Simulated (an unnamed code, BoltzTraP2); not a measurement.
# Band extrema and thermoelectric coefficients of SnCl2 (invented, CdI2 type)

Wanted: the gap, valleys, effective masses and constant-relaxation-time transport of SnCl2 (invented, CdI2 type).

Calculated with the unnamed code; DFT PBEsol, scalar-relativistic, plane waves, PAW.

Most raw output is cut from this account.

**1. The starting structure**

Symmetry: P-3m1, No. 164, trigonal system. Conventional cell: a = 3.903 Å, b = 3.903 Å, c = 6.487 Å, α = 90.00°, β = 90.00°, γ = 120.00°. Nearest to Sn lie 6 Cl at 2.76 Å. Cl has 3 Sn at 2.76 Å nearest. Farther neighbours and most contacts between anions are not listed.

**2. A first look on a coarse mesh**

A coarse mesh with broad smearing shows cheaply whether there is a gap and how far the cell is from rest. The later settings follow from it.

input.yaml

```yaml
crystal:
  lattice:
    - [3.90323, 0.0, 0.0]
    - [-1.951615, 3.380297, 0.0]
    - [0.0, 0.0, 6.48697]
  atoms:
    - { symbol: Sn, position: [0.0, 0.0, 0.0] }
    - { symbol: Cl, position: [0.333333, 0.666667, 0.245644] }
    - { symbol: Cl, position: [0.666667, 0.333333, 0.754356] }
kpoints:
  mp_grid: { grid: [6, 6, 4] }
hamiltonian:
  xc: pbesol
scf:
  occupations: { method: gaussian, width: 0.1 }
output:
  forces: true
  stress: true
  eigenvalues: true
```

Run with:

```bash
> dft run input.yaml --threads 2 --pin off --max-ram 5120MiB --backend cpu --events-out ev --progress --plain --runs-dir out
```

The job ended after 0.88 s (2 threads of Intel Xeon Platinum 8488C (Sapphire Rapids), shared host; peak memory 0.41 GiB).

Numbers from this step:

- free energy: -8074.0454 eV
- pressure: 4.309 GPa
- energy per atom: -2691.3485 eV
- volume per atom: 28.53 Å³
- VBM k: 0.3333, 0.3333, -0.5
- CBM k: 0, 0, -0.5
- gap on the ground-state mesh: 2.249 eV
- direct gap on the ground-state mesh: 2.464 eV

Force by atom:

```
atom  x (eV/Å)  y (eV/Å)  z (eV/Å)   size
 Sn1     0.000     0.000     0.000  0.000
 Cl2     0.000     0.000     0.461  0.461
 Cl3     0.000     0.000    -0.461  0.461
```

The cell starts compressed (4.3 GPa), and the mesh shows a gap of 2.25 eV.

**3. Relaxing the structure, k-mesh 9×9×4**

Band edges move by tens of meV for each per cent of volume, so cell and ions are relaxed before anything is read from the bands.

input.yaml, the sections that differ from step 2:

```yaml
kpoints:
  mp_grid: { grid: [9, 9, 4] }
scf:
  occupations: { method: gaussian, width: 0.02 }
output:
  forces: true
  stress: true
  eigenvalues: true
  write_density: true
  write_potential: true
  elf: true
  volumetric_format: npy
relax:
  adjacent_minimum: "off"
  f_tol: 0.005
  max_steps: 80
  cell: { stress_tol: 0.05 }
# crystal, hamiltonian: as in step 2
```

Elapsed: 18 s, on 2 threads; peak memory 0.48 GiB; 34 s of CPU time.

The steps of the relaxation:

```
step  energy less that of the first step (eV)  largest force component (eV/Å)  pressure (GPa)  volume (Å³)
   1                                   0.0000                          0.4607            4.31        85.59
   2                                  -0.1172                          0.2926           -0.76        94.32
   3                                  -0.1506                          0.0414           -0.19        98.73
   4                                  -0.1511                          0.0048           -0.05        98.71
   5                                  -0.1513                          0.0051           -0.01        98.45
   6                                  -0.1520                          0.0020           -0.02        97.23
   7                                  -0.1524                          0.0094            0.11        92.53
   8                                  -0.1527                          0.0009           -0.02        95.50
   9                                  -0.1529                          0.0007            0.01        94.42
  10                                  -0.1528                          0.0001            0.00        94.78
 11*                                  -0.1543                          0.0008            0.00        94.78
```

Relaxation steps marked * repeat the geometry before them on a plane-wave basis chosen anew for their cell, so energy and pressure can jump there. Relaxation step 7 was tried and not accepted.

Forces are held to the 12 operations that the run works with; a distortion that breaks them can't arise in this run.

```
conventional cell, symmetrised  before  after   change
                         a (Å)   3.903  4.203   +7.7 %
                         b (Å)   3.903  4.203   +7.7 %
                         c (Å)   6.487  6.196   -4.5 %
              volume (Å³/atom)   28.53  31.59  +10.7 %
```

The atoms that moved most (Å, as changes of fractional coordinates times the final cell):

```
atom     dx     dy      dz  length
 Cl2  0.000  0.000  -0.034   0.034
 Cl3  0.000  0.000   0.034   0.034
```

The relaxed structure:

```cif
data_structure
_symmetry_space_group_name_H-M 'P 1'
_symmetry_Int_Tables_number 1
_cell_length_a 4.2030
_cell_length_b 4.2030
_cell_length_c 6.1955
_cell_angle_alpha 90.000
_cell_angle_beta 90.000
_cell_angle_gamma 120.000
_cell_volume 94.78
loop_
_atom_site_label
_atom_site_type_symbol
_atom_site_fract_x
_atom_site_fract_y
_atom_site_fract_z
_atom_site_occupancy
Sn1 Sn 0.00000 0.00000 0.00000 1
Cl2 Cl 0.33333 0.66667 0.24019 1
Cl3 Cl 0.66667 0.33333 0.75981 1
```

This step gave:

| Quantity | Value |
| --- | --- |
| free energy | -8074.1999 eV |
| pressure | 0.004174 GPa |
| energy per atom | -2691.4000 eV |
| volume per atom | 31.59 Å³ |
| gap on the ground-state mesh | 2.040 eV |
| direct gap on the ground-state mesh | 2.601 eV |

Valence density in the ac plane at fractional y = 0.333, with atoms of Cl within 0.2 Å of it. It is the smooth field of the valence electrons, not physical close to the nuclei.

Ten even steps from '0' (0.0 e/Å³) to '9' (1.6 e/Å³), each cell a mean:
```
01110001111100
00000012343210
00000125898631
00000138979941
00000139815952
00000137979941
00000014798521
00000001333210
00000000111000
00000000000000
00000000000000
00000000000000
00000000000000
00100000000000
01110000000000
01111000000000
01111000000000
01110000000000
01110000000000
01110000000000
```
Columns run along a (4.2 Å), rows up along c (6.2 Å). Atoms in or near the plane, at fractional coordinates: Cl at (0.67, 0.76).

ELF in the ac plane at fractional y = 0.333, with atoms of Cl within 0.2 Å of it. It is the smooth field of the valence electrons, not physical close to the nuclei.

Values, 20 rows by 14 columns, each cell a mean:
```
0.20 0.25 0.28 0.27 0.21 0.16 0.20 0.42 0.59 0.67 0.63 0.47 0.25 0.16
0.18 0.22 0.26 0.24 0.18 0.21 0.41 0.69 0.79 0.82 0.81 0.73 0.50 0.26
0.19 0.15 0.17 0.15 0.16 0.37 0.67 0.84 0.84 0.81 0.83 0.84 0.74 0.47
0.26 0.11 0.09 0.09 0.19 0.53 0.79 0.85 0.74 0.56 0.68 0.83 0.82 0.64
0.34 0.10 0.04 0.07 0.24 0.63 0.83 0.84 0.64 0.32 0.52 0.81 0.85 0.73
0.37 0.10 0.02 0.05 0.27 0.65 0.82 0.87 0.78 0.64 0.73 0.85 0.85 0.73
0.32 0.07 0.01 0.04 0.23 0.58 0.78 0.87 0.88 0.87 0.88 0.88 0.82 0.67
0.17 0.03 0.01 0.02 0.11 0.39 0.64 0.80 0.85 0.87 0.86 0.82 0.70 0.49
0.04 0.01 0.00 0.01 0.03 0.15 0.37 0.61 0.72 0.76 0.74 0.66 0.45 0.21
0.01 0.01 0.02 0.02 0.01 0.02 0.06 0.20 0.33 0.41 0.37 0.24 0.09 0.02
0.03 0.08 0.12 0.10 0.05 0.02 0.01 0.03 0.06 0.09 0.07 0.03 0.01 0.01
0.19 0.32 0.39 0.35 0.24 0.10 0.03 0.01 0.01 0.01 0.01 0.01 0.02 0.06
0.38 0.51 0.56 0.53 0.42 0.25 0.10 0.02 0.01 0.00 0.00 0.01 0.06 0.18
0.49 0.60 0.64 0.62 0.52 0.35 0.17 0.04 0.01 0.00 0.01 0.02 0.11 0.28
0.48 0.59 0.64 0.61 0.52 0.35 0.18 0.05 0.01 0.01 0.01 0.03 0.12 0.28
0.40 0.50 0.55 0.52 0.43 0.29 0.15 0.04 0.01 0.01 0.01 0.03 0.10 0.23
0.27 0.35 0.39 0.37 0.30 0.19 0.10 0.03 0.01 0.01 0.01 0.02 0.07 0.15
0.19 0.24 0.27 0.26 0.21 0.14 0.07 0.03 0.02 0.02 0.02 0.02 0.06 0.11
0.19 0.22 0.24 0.23 0.20 0.14 0.07 0.05 0.06 0.07 0.06 0.05 0.06 0.12
0.21 0.25 0.26 0.26 0.22 0.15 0.10 0.13 0.21 0.29 0.24 0.15 0.10 0.13
```
Columns run along a (4.2 Å), rows up along c (6.2 Å). Atoms in or near the plane, at fractional coordinates: Cl at (0.67, 0.76).

Electrostatic potential energy in the ac plane at fractional y = 0.333, with atoms of Cl within 0.2 Å of it. With pseudopotentials it is smooth inside the atoms' cores, unlike the true potential.

Values in eV, 20 rows by 14 columns, each cell a mean:
```
  3   1   0   0   2   4   6   6   6   5   6   6   6   5
  4   3   2   2   4   5   5   4   0  -3  -1   3   5   5
  5   5   4   5   5   5   4  -7 -22 -31 -26 -11   2   5
  6   6   6   6   6   5   0 -22 -37 -40 -39 -29  -4   5
  7   7   7   7   7   6  -1 -29 -40 -40 -40 -34  -8   4
  8   8   8   8   8   6   1 -21 -37 -40 -39 -28  -4   5
  8   9   9   9   9   8   5  -6 -21 -29 -24 -10   3   7
  9   9   9   9   9   9   8   5   1  -2   0   4   7   8
  9   9   9   9   9   9   9   8   7   7   7   8   9   9
  9   9   9   9   9   9   9   9   9   9   9   9   9   9
  9   9   9   9   9   9   9   9   9   9   9   9   9   9
  9   9   9   9   9   9   9   9   9   9   9   9   9   9
  8   8   8   8   8   9   9   9   9   9   9   9   9   9
  8   7   7   7   7   8   9   9   9   9   9   9   9   8
  7   6   6   6   7   8   8   8   9   9   9   9   8   8
  6   5   5   5   6   7   8   8   8   8   8   8   8   7
  6   5   4   4   5   6   7   8   8   8   8   8   7   7
  4   3   3   3   4   6   7   7   8   8   8   7   7   6
  3   1   0   1   3   5   6   7   7   8   8   7   6   5
  2   0  -1   0   2   4   6   7   7   7   7   7   6   5
```
Columns run along a (4.2 Å; values clipped at the 3rd and 97th percentile), rows up along c (6.2 Å). Atoms in or near the plane, at fractional coordinates: Cl at (0.67, 0.76).

**4. Relaxation, k-mesh 9×9×6**

This relaxation starts from the cell in which the run before ended, with a plane-wave basis chosen for that cell.

input.yaml, the sections that differ from step 3:

```yaml
crystal:
  lattice:
    - [4.2029731253, 0.0, 0.0]
    - [-2.1014865626, 3.6398814979, 0.0]
    - [0.0, 0.0, 6.1955239824]
  atoms:
    - { symbol: Sn, position: [0.0, 0.0, 0.0] }
    - { symbol: Cl, position: [0.3333333333, 0.6666666667, 0.240191385] }
    - { symbol: Cl, position: [0.6666666667, 0.3333333333, 0.759808615] }
kpoints:
  mp_grid: { grid: [9, 9, 6] }
# hamiltonian, scf, output, relax: as in step 3
```

It took 4.4 s on 2 threads; peak memory 0.48 GiB; 8.6 s of CPU time.

Little changed from the start: no atom moved by 0.005 Å and no cell edge by 0.1 %.

This step gave:

```
pressure : 0.004179 GPa
```

**5. Tighter thresholds**

The runs that follow take small differences, which need a base closer to rest than an ordinary relaxation gives.

input.yaml, the sections that differ from step 4:

```yaml
scf:
  occupations: { method: fixed }
output:
  forces: true
  stress: true
  eigenvalues: true
relax:
  adjacent_minimum: "off"
  f_tol: 0.001
  max_steps: 60
  cell: { stress_tol: 0.01 }
# crystal, kpoints, hamiltonian: as in step 4
```

Run time: 6.1 s. Hardware: 2 threads; peak memory 0.48 GiB.

Little changed from the start: no atom moved by 0.005 Å and no cell edge by 0.1 %.

This step gave:

```
pressure                            : 0.003507 GPa
volume per atom                     : 31.61 Å³
gap on the ground-state mesh        : 2.039 eV
direct gap on the ground-state mesh : 2.603 eV
```

**6. Band mesh and path**

A mesh of 18×18×10 points at fixed density shows where the extrema lie and feeds the interpolation.

input.yaml

```yaml
crystal:
  lattice:
    - [4.2040021471, 0.0, 0.0]
    - [-2.1020010735, 3.640772657, 0.0]
    - [0.0, 0.0, 6.1948275746]
  atoms:
    - { symbol: Sn, position: [0.0, 0.0, 0.0] }
    - { symbol: Cl, position: [0.3333333333, 0.6666666667, 0.2400596273] }
    - { symbol: Cl, position: [0.6666666667, 0.3333333333, 0.7599403727] }
kpoints:
  mp_grid: { grid: [9, 9, 6] }
  band_path:
    path:
      - [[0.0, 0.0, 0.0], [0.5, 0.0, 0.0], [0.33333333, 0.33333333, 0.0], [0.0, 0.0, 0.0], [0.0, 0.0, 0.5], [0.5, 0.0, 0.5], [0.33333333, 0.33333333, 0.5], [0.0, 0.0, 0.5]]
      - [[0.5, 0.0, 0.5], [0.5, 0.0, 0.0]]
      - [[0.33333333, 0.33333333, 0.5], [0.33333333, 0.33333333, 0.0]]
    npoints: 8
hamiltonian:
  xc: pbesol
scf:
  occupations: { method: gaussian, width: 0.01 }
  n_extra_bands: 9
output:
  eigenvalues: true
  boltztrap: { nscf_kmesh: [18, 18, 10] }
checkpoint:
  read: start.run
  write: ck
  compress: false
  write_wavefunctions: false
  write_every: 100000
```

Elapsed: 9.8 s, on 2 threads; peak memory 0.63 GiB; 19 s of CPU time.

The electronic bands at the labelled points (eV, zero at the Fermi level of the run; v1 is the highest filled band, c1 the lowest empty one):

```
    point     v4     v3     v2     v1    c1    c2    c3    c4
        Γ  -3.29  -3.29  -2.71  -2.27  1.20  2.94  2.94  6.11
  halfway  -3.79  -3.08  -2.85  -1.41  1.92  2.84  3.34  5.97
        M  -3.94  -3.11  -3.09  -1.47  2.04  3.58  3.93  5.21
  halfway  -3.97  -3.31  -3.16  -1.32  2.59  3.57  3.83  5.52
        K  -4.17  -3.31  -3.31  -1.23  3.44  3.44  3.59  6.03
  halfway  -3.48  -3.40  -2.86  -1.31  2.47  2.49  3.53  6.03
        Γ  -3.29  -3.29  -2.71  -2.27  1.20  2.94  2.94  6.11
  halfway  -3.25  -3.25  -3.13  -1.84  1.11  2.89  2.89  6.45
        A  -3.38  -3.23  -3.23  -1.58  1.02  2.84  2.84  7.21
  halfway  -3.48  -3.21  -3.19  -1.45  1.94  3.11  3.36  6.09
        L  -3.59  -3.24  -3.09  -1.55  2.13  3.71  3.75  5.82
  halfway  -4.00  -3.06  -2.95  -1.26  2.53  3.41  3.63  6.27
        H  -4.37  -2.93  -2.93  -1.02  3.08  3.08  3.48  7.27
  halfway  -3.61  -3.16  -3.11  -1.36  2.26  2.92  3.52  6.15
        A  -3.38  -3.23  -3.23  -1.58  1.02  2.84  2.84  7.21
jump to L  -3.59  -3.24  -3.09  -1.55  2.13  3.71  3.75  5.82
  halfway  -3.79  -3.16  -3.04  -1.53  2.08  3.67  3.82  5.51
        M  -3.94  -3.11  -3.09  -1.47  2.04  3.58  3.93  5.21
jump to H  -4.37  -2.93  -2.93  -1.02  3.08  3.08  3.48  7.27
  halfway  -4.27  -3.11  -3.11  -1.12  3.25  3.25  3.53  6.49
        K  -4.17  -3.31  -3.31  -1.23  3.44  3.44  3.59  6.03
```

The path shows an indirect gap of 2.04 eV (valence top at H, conduction bottom at A). The least direct gap is 2.60 eV.

**7. Effective masses**

Central differences along 13 directions give the curvature at each extremum. Two step lengths are used, which the caption names.

input.yaml, the sections that differ from step 6:

```yaml
kpoints:
  mp_grid: { grid: [9, 9, 6] }
output:
  eigenvalues: true
  eigenstates:
    kpoints:
      - [0.0, 0.0, -0.5]
      - [0.005352702, -0.002676351, -0.5]
      - [0.0, 0.004635576, -0.5]
      - [0.0, 0.0, -0.492112501]
      - [0.003784932, 0.001385381, -0.5]
      - [0.003784932, -0.005170313, -0.5]
      - [0.003784932, -0.001892466, -0.494422696]
      - [0.003784932, -0.001892466, -0.505577304]
      [... 98 more points cut here ...]
# crystal, hamiltonian, scf, checkpoint: as in step 6
```

The job ended after 4.2 s (2 threads; peak memory 0.46 GiB; 8.1 s of CPU time).

Numbers from this step:

- gap: 2.039 eV
- least direct gap at the extrema: 2.603 eV

Principal masses from central differences at 0.008 and 0.03 1/Å; none where several bands meet, where no mass tensor could be fitted or where the gap at the point is too small for a parabola. Band extrema:

```
      band  point      k1      k2    k3  valleys in the zone  degeneracy  E - E_VBM (eV)  direct gap there (eV)  m1 (m_e)  m2 (m_e)  m3 (m_e)  DOS mass of one valley (m_e)  conductivity mass (m_e)  non-parabolicity (1/eV)
conduction      A       0       0  -0.5                    1           1           2.039                  2.603     0.398     0.398      2.03                         0.685                    0.543                        -
   valence      H  0.3333  0.3333  -0.5                    2           1               0                  4.096      1.02      1.02      1.96                          1.27                     1.21                        -
```

Cartesian directions of the cell. Directional masses, by row:

```
      band  point  branch from the edge  offset from the edge (eV)  m along 100 (m_e)  m along 010 (m_e)  m along 001 (m_e)  m along 110 (m_e)  m along 101 (m_e)  m along 011 (m_e)  m along 111 (m_e)
conduction      A                     1                          0              0.398              0.398               2.02              0.398              0.666              0.666              0.543
   valence      H                     1                          0               1.02               1.02               1.96               1.02               1.34               1.34               1.21
```

Band alignment, in eV, zero at the valence-band maximum:

```
              energy (eV)
conduction A         2.04
   valence H         0.00
```

The refined gap is 2.039 eV, within a few meV of the value on the ground-state mesh.

[end of part 1 of 3]

[Launcher and loader lines and one remark on files are left out of these logs.]

[Logs are printed without paths, hosts, clocks, repeated set-up lines and the standing remarks that a program may print on its own settings, such as how far it seeks lower states.]

[Hosts, paths, dates, database ids (printed as entryN), source tags and the programs' standing remarks are cut or masked in the printed files.]
